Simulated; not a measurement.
# Br on Zr(0001): change of the work function, part 4 of 6

Aim: the work function of Zr(0001) at several coverages of Br (fcc site), and the dipole that each adsorbate carries.

unnamed code; plane-wave DFT, RPBE, unnamed-code PAW (the session's first sound run).

So far, work function, upper face (eV): step 2 (the clean slab) 4.05; step 3 (37 atoms, coverage 0.111 ML, cell 3x3) 4.00; step 4 (17 atoms, coverage 0.25 ML, cell 2x2) 3.94.

**5. Adsorbate added, k-mesh 6×6×1, coverage 0.5 ML**

System of this step: Br/Zr(0001). The cell holds 18 atoms: 16 Zr and 2 Br. Its edges and angles: a = 6.460 Å, b = 6.460 Å, c = 28.229 Å, α = 90.0°, β = 90.0°, γ = 60.0°. Vacuum lies along c.

Another coverage, to see how the dipoles act on each other as their distance changes.

Contents of input.yaml:

```yaml
crystal:
  lattice:
    - [6.46, 0.0, 0.0]
    - [3.23, 5.5945241084, 0.0]
    - [0.0, 0.0, 28.2287983172]
  atoms:
    - { symbol: Zr, position: [0.3333333333, 0.3333333333, 0.3188233484] }
    - { symbol: Zr, position: [0.0, 0.0, 0.4099605966] }
    - { symbol: Zr, position: [0.3333333333, 0.3333333333, 0.5060822988] }
    - { symbol: Zr, position: [0.0, 0.0, 0.5935628877] }
    - { symbol: Zr, position: [0.3333333333, 0.8333333333, 0.3188233484] }
    - { symbol: Zr, position: [0.0, 0.5, 0.4099605966] }
    - { symbol: Zr, position: [0.3333333333, 0.8333333333, 0.5060822988] }
    - { symbol: Zr, position: [0.0, 0.5, 0.5935628877] }
    - { symbol: Zr, position: [0.8333333333, 0.3333333333, 0.3188233484] }
    - { symbol: Zr, position: [0.5, 0.0, 0.4099605966] }
    - { symbol: Zr, position: [0.8333333333, 0.3333333333, 0.5060822988] }
    - { symbol: Zr, position: [0.5, 0.0, 0.5935628877] }
    - { symbol: Zr, position: [0.8333333333, 0.8333333333, 0.3188233484] }
    - { symbol: Zr, position: [0.5, 0.5, 0.4099605966] }
    - { symbol: Zr, position: [0.8333333333, 0.8333333333, 0.5060822988] }
    - { symbol: Zr, position: [0.5, 0.5, 0.5935628877] }
    - { symbol: Br, position: [0.1666666667, 0.1666666667, 0.6811766516] }
    - { symbol: Br, position: [0.6666666667, 0.1666666667, 0.6811766516] }
kpoints:
  mp_grid: { grid: [6, 6, 1] }
hamiltonian:
  xc: rpbe
scf:
  occupations: { method: fermi_dirac, width: 0.1 }
  convergence: { dr2_threshold: 1.0e-08 }
efield:
  axis: 3
  dipole_correction: true
  ramp_position: 0.97
  ramp_width: 0.06
relax:
  f_tol: 0.02
  max_steps: 60
  constraints: [{ sites: [0, 1, 4, 5, 8, 9, 12, 13] }]
output:
  bader: true
  dos: { projected: true, e_range: [-8, 4] }
  write_potential: true
  write_density: true
  volumetric_format: npy
```

Started as:

```console
dft run input.yaml --threads 4 --pin off --max-ram 12288MiB --backend cpu --events-out ev --progress --plain --runs-dir out
```

Numbers of over 12 decimals in the logs are rounded to 6 here.

What it wrote:

```text
[...]
Crystal: 18 atoms, lattice volume = 1020.206 Å³
Basis set: ecut = 420 eV, 19943 PW (Γ), exchange–correlation on 90×90×384 points (8 copies of the dense FFT grid, shifted against one another)
Bands: 124, of which v1, the nominal top of the filled ones, is band 103 counted from 1 (102 counted from 0)
Symmetry: 4 space group operations
[...]
7     Zr      0.0998     0.0001     0.0998
[...]
14     Zr      0.1365     0.0000     0.1365
    15     Zr      0.0998     0.0001     0.0998
    16     Br     -0.6842     0.0002    -0.6842
    17     Br     -0.6842     0.0002    -0.6842
  maxima off the nuclei: 2, with 0.0579 electrons
[...]
charge, to which what the maxima have on the atom's side is counted
  estimated error of the sums over rays = 8.1e-4 e
[key lines of the parts left out:]
SCF converged after 8 iterations
Free energy (F): -72628.540244 eV
Fermi energy:    3.233571 eV
Dipole field:    D = 0.005127 V/Å  (p = 0.028904 e·Å, saw-weighted, corrected)
Work function:   Φ+ = 3.9061 eV   Φ− = 4.0508 eV
```

It took 4.5 min on 4 threads of Arm Neoverse V2, shared host; peak memory 3.5 GiB.

The steps of the relaxation:

```
step  energy less that of the first step (eV)  largest force component (eV/Å)
   1                                   0.0000                          1.5888
   2                                  -0.7425                          0.5576
   3                                  -0.8374                          0.2452
   4                                  -0.8510                          0.0350
   5                                  -0.8522                          0.0140
```

Forces are held to the 4 operations that the run works with; a distortion that breaks them can't arise in this run.

The atoms that moved most (Å):

```
atom     dx      dy      dz  length
Br18  0.000   0.055  -0.384   0.388
Br17  0.000   0.055  -0.384   0.388
 Zr4  0.000  -0.084   0.038   0.092
Zr12  0.000  -0.084   0.038   0.092
Zr16  0.000   0.086   0.028   0.090
 Zr8  0.000   0.086   0.028   0.090
 Zr7  0.000   0.012  -0.077   0.078
Zr15  0.000   0.012  -0.077   0.078
```

Final coordinates:

```
Zr Br
1.0
     6.46000    0.00000    0.00000
     3.23000    5.59452    0.00000
     0.00000    0.00000   28.22880
Zr Br
16 2
Direct
  0.33333 0.33333 0.31882
  0.00000 0.00000 0.40996
  0.33518 0.32965 0.50813
  0.00750 0.98500 0.59490
  0.33333 0.83333 0.31882
  0.00000 0.50000 0.40996
  0.33230 0.83540 0.50337
  0.99235 0.51530 0.59455
  0.83333 0.33333 0.31882
  0.50000 0.00000 0.40996
  0.83518 0.32965 0.50813
  0.50750 0.98500 0.59490
  0.83333 0.83333 0.31882
  0.50000 0.50000 0.40996
  0.83230 0.83540 0.50337
  0.49235 0.51530 0.59455
  0.16179 0.17642 0.66758
  0.66179 0.17642 0.66758
```

The density of states has structure finer than the step of the table below, so its rows give means over 0.25 eV, whole bins alone (the curve runs from -8 to 1.14 eV). Peaks (eV: height): -2.590: 39.8, -1.260: 52.1, -0.810: 36.3, 0.840: 48.3, 0.900: 57.5, 0.990: 42.2, 1.080: 36.4.

Density of states against energy, zero at the Fermi level; means over each step:

energy (eV), density of states (states/eV a cell) and a bar:
```
    -6.50        0.0 
    -6.25        0.5 
    -6.00        2.6 ##
    -5.75        2.3 ##
    -5.50        5.1 ####
    -5.25        7.1 ######
    -5.00        9.7 ########
    -4.75        7.6 ######
    -4.50        8.4 #######
    -4.25        2.4 ##
    -4.00        2.7 ##
    -3.75        4.8 ####
    -3.50        3.0 ##
    -3.25        4.6 ####
    -3.00        7.3 ######
    -2.75        9.9 ########
    -2.50       17.0 ##############
    -2.25       19.5 ################
    -2.00       23.2 ###################
    -1.75       20.9 #################
    -1.50       14.2 ############
    -1.25       23.6 ####################
    -1.00       22.4 ###################
    -0.75       29.7 #########################
    -0.50       19.0 ################
    -0.25       19.8 ################
     0.00       24.5 ####################
     0.25       28.9 ########################
     0.50       23.6 ####################
     0.75       31.9 ##########################
     1.00       36.3 ##############################
```

The relaxation took 5 steps and lowered the energy by 0.85 eV; the largest force on the free atoms ends at 0.014 eV/Å.

The covered face has 3.91 eV, -0.14 eV against the clean one; the bare back face has moved by -0.00 eV, a measure of how thin the slab is.

**6. Adsorbate added, k-mesh 11×11×1, coverage 1 ML**

System of this step: Br/Zr(0001). The cell holds 5 atoms: 4 Zr and 1 Br. Its edges and angles: a = 3.230 Å, b = 3.230 Å, c = 28.229 Å, α = 90.0°, β = 90.0°, γ = 60.0°. Vacuum lies along c.

Another coverage, to see how the dipoles act on each other as their distance changes.

input.yaml, the sections that differ from step 5:

```yaml
crystal:
  lattice:
    - [3.23, 0.0, 0.0]
    - [1.615, 2.7972620542, 0.0]
    - [0.0, 0.0, 28.2287983172]
  atoms:
    - { symbol: Zr, position: [0.6666666667, 0.6666666667, 0.3188233484] }
    - { symbol: Zr, position: [0.0, 0.0, 0.4099605966] }
    - { symbol: Zr, position: [0.6666666667, 0.6666666667, 0.5060822988] }
    - { symbol: Zr, position: [0.0, 0.0, 0.5935628877] }
    - { symbol: Br, position: [0.3333333333, 0.3333333333, 0.6811766516] }
kpoints:
  mp_grid: { grid: [11, 11, 1] }
relax:
  f_tol: 0.02
  max_steps: 60
  constraints: [{ sites: [0, 1] }]
output:
  bader: true
  write_potential: true
  write_density: true
  volumetric_format: npy
# hamiltonian, scf, efield: as in step 5
```

What it wrote:

```text
[...]
Crystal: 5 atoms, lattice volume = 255.052 Å³
Basis set: ecut = 420 eV, 5099 PW (Γ), exchange–correlation on 48×48×384 points (8 copies of the dense FFT grid, shifted against one another)
Bands: 33, of which v1, the nominal top of the filled ones, is band 28 counted from 1 (27 counted from 0)
Symmetry: 6 space group operations
[...]
0     Zr     -0.0632     0.0000    -0.0716
     1     Zr      0.0787     0.0000     0.0717
     2     Zr      0.0469     0.0000     0.0410
     3     Zr      0.5761     0.0003     0.5644
     4     Br     -0.6057     0.0003    -0.6057
  maxima off the nuclei: 2, with 0.0328 electrons
[...]
charge, to which what the maxima have on the atom's side is counted
  estimated error of the sums over rays = 4.4e-4 e
[key lines of the parts left out:]
SCF converged after 8 iterations
Free energy (F): -19552.823771 eV
Fermi energy:    3.790103 eV
Dipole field:    D = 0.010701 V/Å  (p = 0.015084 e·Å, saw-weighted, corrected)
Work function:   Φ+ = 3.7536 eV   Φ− = 4.0557 eV
```

The job ended after 17 s (4 threads; peak memory 0.59 GiB; 64 s of CPU time).

Relaxation path:

```
step  energy less that of the first step (eV)  largest force component (eV/Å)
   1                                   0.0000                          2.5044
   2                                  -0.6023                          0.5859
   3                                  -0.6334                          0.3238
   4                                  -0.6395                          0.0077
```

The run keeps the 6 symmetry operations that it works with, so distortions that break them were not tested.

The atoms that moved most (Å):

```
atom     dx     dy      dz  length
 Br5  0.000  0.000  -0.399   0.399
 Zr4  0.000  0.000   0.061   0.061
 Zr3  0.000  0.000  -0.051   0.051
```

Final coordinates:

```cif
data_structure
_symmetry_space_group_name_H-M 'P 1'
_symmetry_Int_Tables_number 1
_cell_length_a 3.2300
_cell_length_b 3.2300
_cell_length_c 28.2288
_cell_angle_alpha 90.000
_cell_angle_beta 90.000
_cell_angle_gamma 60.000
_cell_volume 255.05
loop_
_atom_site_label
_atom_site_type_symbol
_atom_site_fract_x
_atom_site_fract_y
_atom_site_fract_z
_atom_site_occupancy
Zr1 Zr 0.66667 0.66667 0.31882 1
Zr2 Zr 0.00000 0.00000 0.40996 1
Zr3 Zr 0.66667 0.66667 0.50427 1
Zr4 Zr 0.00000 0.00000 0.59572 1
Br5 Br 0.33333 0.33333 0.66706 1
```

The relaxation took 4 steps and lowered the energy by 0.64 eV; the largest force on the free atoms ends at 0.0077 eV/Å.

The covered face has 3.75 eV, -0.29 eV against the clean one; the bare back face has moved by +0.00 eV, a measure of how thin the slab is.

**7. Work function against coverage**

This step: plane-wave DFT, RPBE, unnamed-code PAW; work function against coverage (unnamed code).

The runs are now put side by side.

Numbers from this step:

```yaml
work_function_of_the_clean_face: 4.048 eV
largest_change_of_the_work_function: -0.2945 eV
```

Work function of the covered face against coverage:

```
coverage (adsorbates/nm²)  work function of the covered face (eV)
                     0.00                                    4.05
                     1.23                                    4.00
                     2.77                                    3.94
                     5.53                                    3.91
                    11.07                                    3.75
```

The dipole per adsorbate comes from the change of the cell's dipole. Coverage, by row:

```
coverage (1/nm²)  coverage (ML)  work function (eV)  change (eV)  dipole per adsorbate, positive end outwards (debye)  mean height of the added atoms over the highest substrate atom (Å)
            1.23         0.1111               3.995     -0.05271                                                0.111                                                               2.073
           2.767           0.25               3.943      -0.1054                                                0.098                                                               2.097
           5.534            0.5               3.906      -0.1421                                                0.067                                                               2.052
           11.07              1               3.754      -0.2945                                                0.071                                                               2.014
```

**8. The 0.25 ML cell at another level of theory, cutoff 990 eV, functional PBE**

This step: plane-wave DFT, PBE, JTH PAW (unnamed code).

System of this step: Br/Zr(0001). The cell holds 17 atoms: 16 Zr and 1 Br. Cell: a = 6.460 Å, b = 6.460 Å, c = 28.229 Å, α = 90.0°, β = 90.0°, γ = 60.0°. Vacuum lies along c.

The geometry is kept and the functional is PBE; other changes against the main runs: JTH PAW files and cutoff 420 → 990.

Contents of input.yaml:

```yaml
crystal:
  lattice:
    - [6.46, 0.0, 0.0]
    - [3.23, 5.5945241084, 0.0]
    - [0.0, 0.0, 28.2287983172]
  atoms:
    - { symbol: Zr, position: [0.3333333333, 0.3333333333, 0.3188233484] }
    - { symbol: Zr, position: [0.0, 0.0, 0.4099605966] }
    - { symbol: Zr, position: [0.331280955, 0.331280955, 0.5067156969] }
    - { symbol: Zr, position: [-0.0080063738, -0.0080063738, 0.594758616] }
    - { symbol: Zr, position: [0.3333333333, 0.8333333333, 0.3188233484] }
    - { symbol: Zr, position: [0.0, 0.5, 0.4099605966] }
    - { symbol: Zr, position: [0.331280955, 0.83743809, 0.5067156969] }
    - { symbol: Zr, position: [-0.0080063738, 0.5160127476, 0.594758616] }
    - { symbol: Zr, position: [0.8333333333, 0.3333333333, 0.3188233484] }
    - { symbol: Zr, position: [0.5, 0.0, 0.4099605966] }
    - { symbol: Zr, position: [0.83743809, 0.331280955, 0.5067156969] }
    - { symbol: Zr, position: [0.5160127476, -0.0080063738, 0.594758616] }
    - { symbol: Zr, position: [0.8333333333, 0.8333333333, 0.3188233484] }
    - { symbol: Zr, position: [0.5, 0.5, 0.4099605966] }
    - { symbol: Zr, position: [0.8333333333, 0.8333333333, 0.5033946517] }
    - { symbol: Zr, position: [0.5, 0.5, 0.5925169605] }
    - { symbol: Br, position: [0.1666666667, 0.1666666667, 0.6690396672] }
kpoints:
  mp_grid: { grid: [6, 6, 1] }
hamiltonian:
  xc: pbe
  pseudopotentials: { kind: paw, source: jth }
scf:
  occupations: { method: fermi_dirac, width: 0.1 }
  convergence: { dr2_threshold: 1.0e-08 }
efield:
  axis: 3
  dipole_correction: true
  ramp_position: 0.97
  ramp_width: 0.06
output:
  write_potential: true
  write_density: true
  volumetric_format: npy
```

What it wrote:

```text
Warning: <dir> the checks of this Zr dataset prove no rule for summing its radial tables, as where they were carried onto another mesh than they were made on, and Gregory's rule is taken, under which a leading mesh point left out moves its sums only by what lay on the interval it spanned. That does not make them correct, and they differ from Quantum ESPRESSO's on this file; a re-export a fraction of a mesh step off can move them. hamiltonian.pseudopotentials.radial_quadrature: simpson_from_first_knot sums it by `pw.x`'s rule; on a PAW file no value gives `pw.x`'s numbers. What more to know: hamiltonian.pseudopotentials.radial_quadrature, in the input reference
Warning: <dir> the checks of this Br dataset prove no rule for summing its radial tables, as where they were carried onto another mesh than they were made on, and Gregory's rule is taken, under which a leading mesh point left out moves its sums only by what lay on the interval it spanned. That does not make them correct, and they differ from Quantum ESPRESSO's on this file; a re-export a fraction of a mesh step off can move them. hamiltonian.pseudopotentials.radial_quadrature: simpson_from_first_knot sums it by `pw.x`'s rule; on a PAW file no value gives `pw.x`'s numbers. What more to know: hamiltonian.pseudopotentials.radial_quadrature, in the input reference
[...]
Crystal: 17 atoms, lattice volume = 1020.206 Å³
Basis set: ecut = 990 eV, 72277 PW (Γ)
Bands: 120, of which v1, the nominal top of the filled ones, is band 100 counted from 1 (99 counted from 0)
Symmetry: 6 space group operations
[...]
k-points: 7 of 36 (time reversal used)
[...]
SCF iter   1: F=—  HF=-69664.997327 eV  |F-HF|=—  |Δ(HF+E_count)|=         —  Δρ=4.02e-2  dr2=1.53e2  ethr=3.10e-3  p=-0.000 e·Å  D=-9.52e-9 V/Å  ΔV_dip=0.00 eV  dr2_dipole=3.39e0  V_vac-E_F(+/−)=5.93/5.93 eV  ⟨swp⟩=7.0  Hψ=4638  notcnv=0
[...]
SCF iter  11: F=-69653.298789 eV  HF=-69653.298789 eV  |F-HF|=2.08e-9  |Δ(HF+E_count)|=   8.47e-9  Δρ=5.10e-7  dr2=4.54e-9  ethr=5.03e-12  p=0.023 e·Å  D=4.15e-3 V/Å  ΔV_dip=-0.12 eV  dr2_dipole=5.84e-11  V_vac-E_F(+/−)=4.06/4.18 eV  ⟨swp⟩=8.4  Hψ=3071  notcnv=0
SCF 1 converged in 11 iterations: F = -69653.298789 eV  dr2 = 4.54e-9
[...]
SCF converged after 11 iterations
the last check of whether an eigenvalue changes by more than its tolerance under the output density was not made (no_room)
Free energy (F): -69653.298789 eV
[...]
Internal energy: -69652.444135 eV  (E = F + TS)
E sigma→0 (E₀):  -69652.871462 eV
Entropy (-TS):   -0.854654 eV (-50.274 meV/atom)
Fermi energy:    2.804240 eV
Dipole field:    D = 0.004157 V/Å  (p = 0.023439 e·Å, saw-weighted, corrected)
Work function:   Φ+ = 4.0579 eV   Φ− = 4.1752 eV
[...]
--- Band table (eV; the first three rows and the last of 7) ---
  k-point 0: bands = [... 96 lower, 2.8424, 3.0757, 3.3649, 3.3881, 3.4215, 3.4215, 3.6434, 3.6434, ... 16 higher]
  k-point 1: bands = [... 96 lower, 2.8551, 3.0301, 3.1601, 3.1796, 3.2491, 3.2633, 3.4306, 3.4819, ... 16 higher]
  k-point 2: bands = [... 96 lower, 2.7025, 2.7282, 2.8199, 2.8447, 2.9057, 2.9729, 3.1010, 3.1448, ... 16 higher]
  k-point 6: bands = [... 96 lower, 2.1900, 2.3492, 2.3690, 2.3696, 2.4176, 2.6662, 2.8488, 2.8498, ... 16 higher]
```

It took 1.8 min on 4 threads; peak memory 9.9 GiB; 7.1 min of CPU time.

Reading the cycles: dr2 is the Hartree energy of the density residual (eV), the measure of convergence; HF is the Harris–Foulkes estimate of the energy, which meets the free energy F at convergence.

This step gave:

```yaml
energy_at_zero_smearing: -69652.8715 eV
work_function_upper_face: 4.058 eV
work_function_lower_face: 4.175 eV
dipole_along_the_normal: 0.02344 e·Å
step_between_the_vacuum_levels: -0.1174 eV
```

The work function comes to 4.06 eV, +0.12 eV from the first level.

**9. The 0.25 ML cell at another level of theory, cutoff 420 eV, functional revpbe**

This step: plane-wave DFT, revPBE, unnamed-code PAW (unnamed code).

The geometry is kept and the functional is revPBE.

Changes to input.yaml since step 8:

```diff
@@ -26,4 +26,3 @@
 hamiltonian:
-  xc: pbe
-  pseudopotentials: { kind: paw, source: jth }
+  xc: revpbe
 scf:
```

What it wrote:

```text
[...]
Crystal: 17 atoms, lattice volume = 1020.206 Å³
Basis set: ecut = 420 eV, 19943 PW (Γ)
Bands: 120, of which v1, the nominal top of the filled ones, is band 100 counted from 1 (99 counted from 0)
Symmetry: 6 space group operations
[...]
k-points: 7 of 36 (time reversal used)
[...]
SCF iter   1: F=—  HF=-69803.249628 eV  |F-HF|=—  |Δ(HF+E_count)|=         —  Δρ=4.63e-3  dr2=2.20e0  ethr=1.77e-3  p=0.074 e·Å  D=1.32e-2 V/Å  ΔV_dip=-0.37 eV  dr2_dipole=1.01e-1  V_vac-E_F(+/−)=3.67/4.05 eV  ⟨swp⟩=10.3  Hψ=3983  notcnv=0
[...]
SCF iter  10: F=-69803.202695 eV  HF=-69803.202695 eV  |F-HF|=1.02e-10  |Δ(HF+E_count)|=   2.14e-9  Δρ=2.63e-7  dr2=1.84e-9  ethr=5.03e-12  p=0.023 e·Å  D=4.13e-3 V/Å  ΔV_dip=-0.12 eV  dr2_dipole=2.36e-11  V_vac-E_F(+/−)=3.95/4.06 eV  ⟨swp⟩=7.9  Hψ=1898  notcnv=0
SCF 1 converged in 10 iterations: F = -69803.202695 eV  dr2 = 1.84e-9
[...]
SCF converged after 10 iterations
Free energy (F): -69803.202695 eV
[...]
Internal energy: -69802.350357 eV  (E = F + TS)
E sigma→0 (E₀):  -69802.776526 eV
Entropy (-TS):   -0.852338 eV (-50.138 meV/atom)
Fermi energy:    2.954417 eV
Dipole field:    D = 0.004137 V/Å  (p = 0.023327 e·Å, saw-weighted, corrected)
Work function:   Φ+ = 3.9482 eV   Φ− = 4.0650 eV
[...]
--- Band table (eV; the first three rows and the last of 7) ---
  k-point 0: bands = [... 96 lower, 3.0060, 3.2288, 3.5086, 3.5460, 3.5707, 3.5707, 3.7967, 3.7967, ... 16 higher]
  k-point 1: bands = [... 96 lower, 3.0097, 3.1842, 3.3097, 3.3329, 3.3991, 3.4134, 3.5814, 3.6329, ... 16 higher]
  k-point 2: bands = [... 96 lower, 2.8518, 2.8790, 2.9699, 2.9949, 3.0529, 3.1238, 3.2507, 3.2987, ... 16 higher]
  k-point 6: bands = [... 96 lower, 2.3376, 2.4965, 2.5174, 2.5179, 2.5635, 2.8109, 2.9954, 2.9960, ... 16 higher]
```

Elapsed: 31 s, on 4 threads; peak memory 2.8 GiB; 2 min of CPU time.

This step gave:

- energy at zero smearing: -69802.7765 eV
- work function, upper face: 3.948 eV
- work function, lower face: 4.065 eV
- dipole along the normal: 0.02333 e·Å
- step between the vacuum levels: -0.1168 eV

The work function comes to 3.95 eV, +0.01 eV from the first level.

(Part 4 of 6 ends here.)

[Logs are printed without paths, hosts, clocks, repeated set-up lines and the standing remarks that a program may print on its own settings, such as how far it seeks lower states.]

[Hosts, paths, dates, database ids (printed as entryN), source tags and the programs' standing remarks are cut or masked in the printed files.]

[Maps of the electrostatic potential energy from the unnamed code leave out the sawtooth potential of an applied field or a dipole correction, so their vacuum need not be flat; planar profiles and work functions include it.]

[The density of states shown here was stored with 400 of the rows of the run's finer table, so its peaks can read low, often by over a quarter, or be missed, and its means over a window can be off by a tenth or more.]
